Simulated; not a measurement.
**SnSeS (1T monolayer (Janus)): G0W0 under other settings**

Aim: change settings of a G0W0 run on SnSeS (1T monolayer (Janus)) and see what moves.

Calculated with an electronic-structure code; G0W0 on PBE, plane waves, PAW; PAW set soft_1.

In doubt: GW ran without a cut-off Coulomb interaction for the vacuum (step 4), so the values of those runs are not to be relied on.

## Step 1: The starting structure

The cell holds 3 atoms: 1 Sn, 1 S and 1 Se. Cell: a = 3.788 Å, b = 3.788 Å, c = 29.300 Å, α = 90.0°, β = 90.0°, γ = 120.0°. Vacuum lies along c.

The structure was relaxed with PBE. The runs that relaxed it are not among those shown. The Coulomb interaction is cut off across the vacuum.

## Step 2: The base run: 3×3×1 mesh, 328 empty bands, screening to 54 eV, PAW set soft_1 files

G0W0 replaces the xc potential by the self-energy, built once from these orbitals. Only a window of levels is corrected, while the sums run over the empty bands that the input names. This step takes PAW set soft_1 files.

input.yaml reads:

```yaml
crystal:
  lattice:
    - [3.7883324457, 0.0, 0.0]
    - [-1.8941662229, 3.280792136, 0.0]
    - [0.0, 0.0, 29.3]
  atoms:
    - { symbol: Sn, position: [0.0, 0.0, 0.5026720531] }
    - { symbol: S, position: [0.3333333333, 0.6666666667, 0.5523797942] }
    - { symbol: Se, position: [0.6666666667, 0.3333333333, 0.4476202058] }
  periodic: [true, true, false]
kpoints:
  mp_grid: { grid: [3, 3, 1] }
hamiltonian:
  xc: pbe
  pseudopotentials: { kind: paw, paw: { folder: soft_1 } }
scf:
  occupations: { method: fixed }
gw:
  n_empty_bands: 328
  ecut_chi: 54.0
  qp_bands: [v2, c2]
  qp_kpoints: band_edges
  screening: { model: contour_deformation }
```

Run with:

```bash
$ dft run input.yaml --threads 8 --pin off --max-ram 17510MiB --backend cpu --events-out ev --progress --plain --runs-dir out
```

Numbers of over 12 decimals in the logs are rounded to 6 here.

What it wrote:

```text
Engine: dft, aarch64-unknown-linux-gnu
Pseudopotentials: kind: paw
Pseudopotential: Sn, paw, valence charge 14, recommended cutoff 420 eV (normal), soft_1/Sn.paw
Pseudopotential: S, paw, valence charge 6, recommended cutoff 420 eV (normal), soft_1/S.paw
Pseudopotential: Se, paw, valence charge 16, recommended cutoff 420 eV (normal), soft_1/Se.paw
Functional definition: PBE
  parameter kappa = 0.804
  parameter beta = 0.066725
  exchange = pbe_x(kappa = kappa, mu = beta*pi^2/3)
  correlation = pbe_c(beta = beta)
Crystal: 3 atoms, lattice volume = 364.162 Å³
Basis set: ecut = 420 eV, 7093 PW (Γ)
Bands: 22, of which v1, the nominal top of the filled ones, is band 18 counted from 1 (17 counted from 0)
Symmetry: 6 space group operations
Space group: P3m1 (ITA 156), of the structure as read, at distance tolerance 7.1e-5 Å
k-points: 3 of 9 (time reversal used)
Non-local potential: Sn, projectors of the file, l = 0: 2, l = 1: 2, l = 2: 2, l = 3: 1
Non-local potential: S, projectors of the file, l = 0: 2, l = 1: 2, l = 2: 1
Non-local potential: Se, projectors of the file, l = 0: 2, l = 1: 2, l = 2: 3, l = 3: 1
PAW form: soft (Blöchl's): semilocal exchange-correlation on the pseudo side does not see the compensation charge
PAW one-centre angular grid: Sn, 590 points (default); XC on 64 Gauss nodes
PAW one-centre angular grid: S, 110 points (default); XC on 64 Gauss nodes
PAW one-centre angular grid: Se, 590 points (default); XC on 64 Gauss nodes
Initial density: superposition of atomic densities (neutral atoms: chi_scale 0, normalization atom)
Initial wavefunctions: pseudopotential atomic-orbital guess
Functional: x = pbe(κ = 0.804, μ = 0.219515), c = pbe(β = 0.066725)
SCF iter   1: F=—  HF=-12396.594199 eV  |F-HF|=—  |Δ(HF+E_count)|=         —  Δρ=1.68e-2  dr2=1.72e0  ethr=3.10e-3  ⟨swp⟩=8.3  Hψ=345  notcnv=0  defer=5
preconditioner: auto → none  [insulator: Δε(μ)=1.714 eV  Ē_g=15.236 eV  n_scr=16 (ndim 8)  ℏωp=9.9 eV  f_vac=0.763  ε∞_Penn≈1.4]
SCF iter   2: F=—  HF=-12396.277070 eV  |F-HF|=—  |Δ(HF+E_count)|=   3.17e-1  Δρ=9.36e-3  dr2=1.17e0  ethr=3.10e-3  ⟨swp⟩=5.0  Hψ=186  notcnv=0  defer=5
SCF iter   3: F=—  HF=-12396.373780 eV  |F-HF|=—  |Δ(HF+E_count)|=   9.67e-2  Δρ=8.26e-3  dr2=2.41e0  ethr=3.10e-3  ⟨swp⟩=5.0  Hψ=131  notcnv=0  defer=5
SCF iter   4: F=—  HF=-12396.126095 eV  |F-HF|=—  |Δ(HF+E_count)|=   2.48e-1  Δρ=3.90e-3  dr2=9.22e-2  ethr=3.10e-3  ⟨swp⟩=3.7  Hψ=121  notcnv=0  defer=5
SCF iter   5: F=—  HF=-12396.117840 eV  |F-HF|=—  |Δ(HF+E_count)|=   8.26e-3  Δρ=1.86e-3  dr2=8.69e-3  ethr=2.56e-4  ⟨swp⟩=4.0  Hψ=117  notcnv=0  defer=6
SCF iter   6: F=—  HF=-12396.118700 eV  |F-HF|=—  |Δ(HF+E_count)|=   8.60e-4  Δρ=3.57e-4  dr2=2.97e-4  ethr=2.41e-5  ⟨swp⟩=3.7  Hψ=112  notcnv=0  defer=6
[...]
SCF 1 converged in 9 iterations: F = -12396.118807 eV  dr2 = 5.88e-8
[...]
NSCF: frozen V_eff on 3 k-points
G₀W₀ screening: q 1/3
[... further progress lines ...]
NSCF: frozen V_eff on 1 k-points
SCF converged after 9 iterations
Free energy (F): -12396.118807 eV
Harris-Foulkes:  -12396.118807 eV  (|F-HF|=2.92e-8)
Internal energy: -12396.118807 eV  (E = F + TS)
E sigma→0 (E₀):  -12396.118807 eV
Fermi energy:    -6.159452 eV
--- Per-component energies (eV) ---
  E_band       = -976.426095
  E_kinetic    = 384.343857
  E_local      = -59621.666986  (includes V_loc(G=0)·N_el)
  E_nonlocal   = -175.071189
  E_hartree    = 29606.150385
  E_xc         = -298.471353
  E_vxc        = -251.603654  (∫ρ·V_xc dr)
  E_paw        = -7110.390731  (= ΣΔE_a)
  E_vpaw       = -524.722179  (= ΣTr[D̂ρ^β])
  E_aug_tail   = -0.000088  (compensation charges beyond the density's cutoff)
  E_ewald      = 24818.987297
  E_smearing   = -0.000000  (= −TS)
  E_closure    = 0.000000  (closes the sum)
  Σ components = -12396.118807   (vs F -12396.118807, Δ=0.00e0)
--- Band table (eV) ---
  k-point 0: bands = [... 14 lower, -7.0609, -7.0609, -6.1595, -6.1595, -4.5354, -2.9225, -1.4073, -1.4073]
  k-point 1: bands = [... 14 lower, -8.3644, -8.2722, -6.8965, -6.4366, -4.7117, -1.8499, -0.5265, -0.2632]
  k-point 2: bands = [... 14 lower, -9.6997, -9.4155, -7.0728, -6.9371, -4.1534, -0.7037, -0.5873, 0.5212]
--- G₀W₀: contour deformation, 6 samples at zero and on the imaginary axis and 1 off it, 9 q-points, 328 empty bands' worth ---
  eigenvalues of the whole cell's RPA ε∞ on this k-mesh (on a slab, of 1 + 4πα/V) = 1.1647, 4.5657, 4.5657; static W/v taken at q = 0 is 0.433467
  gw.qp_kpoints: band_edges: 2 of 3 stored k-points solved, in 1 pass; an edge of the gap read off the rows below is read off those points alone
    valence top: of the k-points left out ik 2 came nearest to being solved in a further pass, in band 18 (counted from 1, as in the quasiparticle table): it holds the edge there only if its correction is more favourable than any solved in that band by at least 0.757 eV; those differ by 0.020 eV
    conduction bottom: of the k-points left out ik 2 came nearest to being solved in a further pass, in band 19 (counted from 1, as in the quasiparticle table): it holds the edge there only if its correction is more favourable than any solved in that band by at least 0.557 eV; those differ by 0.001 eV
    ik  band        ε_KS         Σx   Σc(E_QP)       V_xc       Z   E_QP_lin       E_QP  E_QP is
     0    17     -6.1595   -17.9323     2.2545   -15.4622  0.6990    -6.3770    -6.3750  root
     0    18     -6.1595   -17.9323     2.2545   -15.4622  0.6990    -6.3770    -6.3750  root
     0    19     -4.5354   -10.8068    -3.2020   -14.5451  0.7329    -3.9878    -3.9990  root
     0    20     -2.9225    -7.7378    -4.0539   -12.2629  0.7459    -2.4395    -2.4514  root
     1    17     -6.8965   -17.1894     2.4719   -14.4617  0.6878    -7.1556    -7.1523  root
     1    18     -6.4366   -17.7913     2.2825   -15.3137  0.6907    -6.6335    -6.6317  root
     1    19     -4.7117   -10.5384    -3.1757   -14.2519  0.7238    -4.1628    -4.1739  root
     1    20     -1.8499    -7.6498    -3.9802   -12.0923  0.7396    -1.3805    -1.3878  root
```

It took 27 s on 8 threads of Arm Neoverse V1, shared host; peak memory 2.4 GiB.

This step gave:

```
bands summed                                 : 346
plane waves in the screening matrix          : 323
q-points in the mesh                         : 9
G0W0 gap on the mesh                         : 2.201 eV
k of the valence top                         : 0, 0, 0
k of the conduction bottom                   : 0, 0.3333, 0
starting gap on the mesh                     : 1.448 eV
Z at the valence top                         : 0.6990
Z at the conduction bottom                   : 0.7238
least direct G0W0 gap on the computed points : 2.376 eV
```

The gap on the mesh goes from 1.45 eV to 2.20 eV, a correction of +0.75 eV. Between the two edge states, bare exchange in place of the xc potential would open the gap by 6.18 eV, and correlation takes back 5.43 eV.

## Step 3: Variant: taller cell

The cell differs from the one that the last finished run ended in (c 29.300 → 41.300 Å).

input.yaml, the sections that differ from step 2:

```yaml
crystal:
  lattice:
    - [3.7883324457, 0.0, 0.0]
    - [-1.8941662229, 3.280792136, 0.0]
    - [0.0, 0.0, 41.3]
  atoms:
    - { symbol: Sn, position: [0.0, 0.0, 0.5018956696] }
    - { symbol: S, position: [0.3333333333, 0.6666666667, 0.5371604835] }
    - { symbol: Se, position: [0.6666666667, 0.3333333333, 0.4628395165] }
  periodic: [true, true, false]
gw:
  n_empty_bands: 462
  ecut_chi: 54.0
  qp_bands: [v2, c2]
  qp_kpoints: band_edges
  screening: { model: contour_deformation }
# kpoints, hamiltonian, scf: as in step 2
```

What it wrote:

```text
[...]
Crystal: 3 atoms, lattice volume = 513.307 Å³
Basis set: ecut = 420 eV, 10051 PW (Γ)
Bands: 22, of which v1, the nominal top of the filled ones, is band 18 counted from 1 (17 counted from 0)
[... 1 set-up line as in the run before ...]
[...]
k-points: 3 of 9 (time reversal used)
[...]
SCF iter   1: F=—  HF=-12396.592551 eV  |F-HF|=—  |Δ(HF+E_count)|=         —  Δρ=1.42e-2  dr2=1.72e0  ethr=3.10e-3  ⟨swp⟩=7.7  Hψ=329  notcnv=0  defer=5
[...]
SCF iter   9: F=-12396.118812 eV  HF=-12396.118812 eV  |F-HF|=7.08e-9  |Δ(HF+E_count)|=   3.76e-7  Δρ=3.90e-6  dr2=6.81e-8  ethr=2.78e-10  ⟨swp⟩=14.7  Hψ=415  notcnv=0
SCF 1 converged in 9 iterations: F = -12396.118812 eV  dr2 = 6.81e-8
[...]
NSCF: frozen V_eff on 3 k-points
G₀W₀ screening: q 1/3
[... further progress lines ...]
[...]
SCF converged after 9 iterations
Free energy (F): -12396.118812 eV
[...]
Internal energy: -12396.118812 eV  (E = F + TS)
E sigma→0 (E₀):  -12396.118812 eV
Fermi energy:    -6.159479 eV
[...]
--- Band table (eV) ---
  k-point 0: bands = [... 14 lower, -7.0609, -7.0609, -6.1595, -6.1595, -4.5354, -2.9226, -1.4074, -1.4074]
  k-point 1: bands = [... 14 lower, -8.3644, -8.2723, -6.8965, -6.4366, -4.7117, -1.8500, -0.5266, -0.2633]
  k-point 2: bands = [... 14 lower, -9.6998, -9.4155, -7.0728, -6.9371, -4.1535, -0.7038, -0.5873, 0.5212]
[...]
bands read: the sum over 480 bands ends inside a degenerate multiplet in 1 slot, whose members it reads at an even weight; the widest, k=0: bands 480 to 481 (counted from 1) at 1/2 each
[...]
0    17     -6.1595   -17.9322     2.2515   -15.4621  0.6989    -6.3801    -6.3781  root
     0    18     -6.1595   -17.9322     2.2515   -15.4621  0.6989    -6.3801    -6.3781  root
     0    19     -4.5354   -10.8067    -3.2041   -14.5450  0.7329    -3.9900    -4.0012  root
     0    20     -2.9226    -7.7378    -4.0560   -12.2629  0.7459    -2.4418    -2.4536  root
     1    17     -6.8965   -17.1894     2.4702   -14.4616  0.6877    -7.1574    -7.1541  root
     1    18     -6.4366   -17.7912     2.2792   -15.3137  0.6907    -6.6368    -6.6350  root
     1    19     -4.7117   -10.5384    -3.1787   -14.2519  0.7238    -4.1660    -4.1769  root
     1    20     -1.8500    -7.6498    -3.9826   -12.0922  0.7395    -1.3830    -1.3902  root
```

Run time: 63 s. Hardware: 8 threads; peak memory 4.4 GiB; 7.4 min of CPU time.

The G0W0 gap on the mesh is 2.201 eV.

Against the base:

```csv
setting,base,variant
empty bands,328,462
cell height (Å),29.3,41.3
```

```csv
quantity,variant,base
starting gap on the mesh,1.448,1.448
G0W0 gap on the mesh,2.201,2.201
least direct G0W0 gap on the computed points,2.377,2.376
Z at the valence top,0.699,0.699
Z at the conduction bottom,0.724,0.724
```

## Step 4: Variant: repeated sheets, Coulomb interaction not cut

The cell differs from the one that the last finished run ended in (c 41.300 → 19.000 Å).

input.yaml, the sections that differ from step 3:

```yaml
crystal:
  lattice:
    - [3.7883324457, 0.0, 0.0]
    - [-1.8941662229, 3.280792136, 0.0]
    - [0.0, 0.0, 19.0]
  atoms:
    - { symbol: Sn, position: [0.0, 0.0, 0.5041205871] }
    - { symbol: S, position: [0.3333333333, 0.6666666667, 0.5807751563] }
    - { symbol: Se, position: [0.6666666667, 0.3333333333, 0.4192248437] }
  periodic: [true, true, true]
gw:
  n_empty_bands: 212
  ecut_chi: 54.0
  qp_bands: [v2, c2]
  qp_kpoints: band_edges
  screening: { model: contour_deformation }
# kpoints, hamiltonian, scf: as in step 3
```

What it wrote:

```text
[...]
Crystal: 3 atoms, lattice volume = 236.146 Å³
Basis set: ecut = 420 eV, 4635 PW (Γ)
Bands: 22, of which v1, the nominal top of the filled ones, is band 18 counted from 1 (17 counted from 0)
[... 1 set-up line as in the run before ...]
[...]
k-points: 3 of 9 (time reversal used)
[...]
SCF iter   1: F=—  HF=-12396.590013 eV  |F-HF|=—  |Δ(HF+E_count)|=         —  Δρ=2.10e-2  dr2=1.73e0  ethr=3.10e-3  ⟨swp⟩=5.7  Hψ=290  notcnv=0  defer=5
[...]
SCF iter   9: F=-12396.119076 eV  HF=-12396.119076 eV  |F-HF|=2.49e-9  |Δ(HF+E_count)|=   1.81e-7  Δρ=1.59e-6  dr2=7.82e-9  ethr=2.78e-10  ⟨swp⟩=7.7  Hψ=312  notcnv=0
SCF 1 converged in 9 iterations: F = -12396.119076 eV  dr2 = 7.82e-9
[...]
G₀W₀ screening: q 1/3
[... further progress lines ...]
[...]
SCF converged after 9 iterations
Free energy (F): -12396.119076 eV
[...]
Internal energy: -12396.119076 eV  (E = F + TS)
E sigma→0 (E₀):  -12396.119076 eV
Fermi energy:    -2.013339 eV
[...]
--- Band table (eV) ---
  k-point 0: bands = [... 14 lower, -2.9184, -2.9184, -2.0133, -2.0133, -0.3907, 1.2226, 2.7369, 2.7369]
  k-point 1: bands = [... 14 lower, -4.2200, -4.1286, -2.7521, -2.2916, -0.5673, 2.2953, 3.6197, 3.8811]
  k-point 2: bands = [... 14 lower, -5.5553, -5.2711, -2.9298, -2.7911, -0.0089, 3.4421, 3.5569, 4.6667]
[...]
0    17     -2.0133   -17.9747     2.3338   -15.4617  0.7009    -2.1937    -2.1925  root
     0    18     -2.0133   -17.9747     2.3338   -15.4617  0.7009    -2.1937    -2.1925  root
     0    19     -0.3907   -10.7062    -3.2654   -14.5456  0.7349     0.1954     0.1832  root
     0    20      1.2226    -7.7241    -4.0836   -12.2667  0.7477     1.6919     1.6815  root
     1    17     -2.7521   -17.3135     2.5836   -14.4614  0.6895    -3.0239    -3.0204  root
     1    18     -2.2916   -17.8634     2.3730   -15.3131  0.6925    -2.4703    -2.4689  root
     1    19     -0.5673   -10.4679    -3.2278   -14.2516  0.7259    -0.0003    -0.0113  root
     1    20      2.2953    -7.6006    -4.0256   -12.0973  0.7420     2.7733     2.7663  root
```

Run time: 8.5 s. Hardware: 8 threads; peak memory 1.2 GiB.

Against the base:

```csv
setting,base,variant
empty bands,328,212
cell height (Å),29.3,19.0
Coulomb cut-off,across the vacuum,none
```

```csv
quantity,variant,base
starting gap on the mesh,1.446,1.448
G0W0 gap on the mesh,2.181,2.201
least direct G0W0 gap on the computed points,2.376,2.376
Z at the valence top,0.701,0.699
Z at the conduction bottom,0.726,0.724
```

## Step 5: What came out

```yaml
base: 2.20 eV, 27 s
taller_cell: 2.20 eV, 63 s
repeated_sheets_coulomb_interaction_not_cut: 2.18 eV, 8.5 s
```

**Reading.** Taller cell: the gap moves by +0.00 eV and the time by a factor of 2.4. The variant differs from the base in empty bands and cell height together, so the change can't be laid to one of them. Repeated sheets, Coulomb interaction not cut: the gap moves by −0.02 eV and the time by a factor of 0.32; such settings are too crude to quote. The variant differs from the base in empty bands, cell height and Coulomb cut-off together, so the change can't be laid to one of them. All runs here use a coarse mesh and modest cutoffs; they test settings and are not final values. Mesh or cutoff lie under what a gap needs, so these runs test behaviour and cost; their gaps are not to be quoted. The mesh in the plane is coarse for a sheet; gap and any exciton binding can still move on denser ones. The many-body steps are scalar-relativistic: spin-orbit coupling is not in them.

[Paths, hosts, dates, memory and timing lines, banners, echoed tables and standing remarks are left out of the program output.]

[Logs are printed without paths, hosts, clocks, repeated set-up lines and the standing remarks that a program may print on its own settings, such as how far it seeks lower states.]

[Runs of the session that timed out or met a known fault of the program may be left out.]

[Cells called generated may have been cut or substituted from an entry of the Crystallography Open Database or the Materials Project.]

[Hosts, paths, dates, database ids (printed as entryN), source tags and the programs' standing remarks are cut or masked in the printed files.]
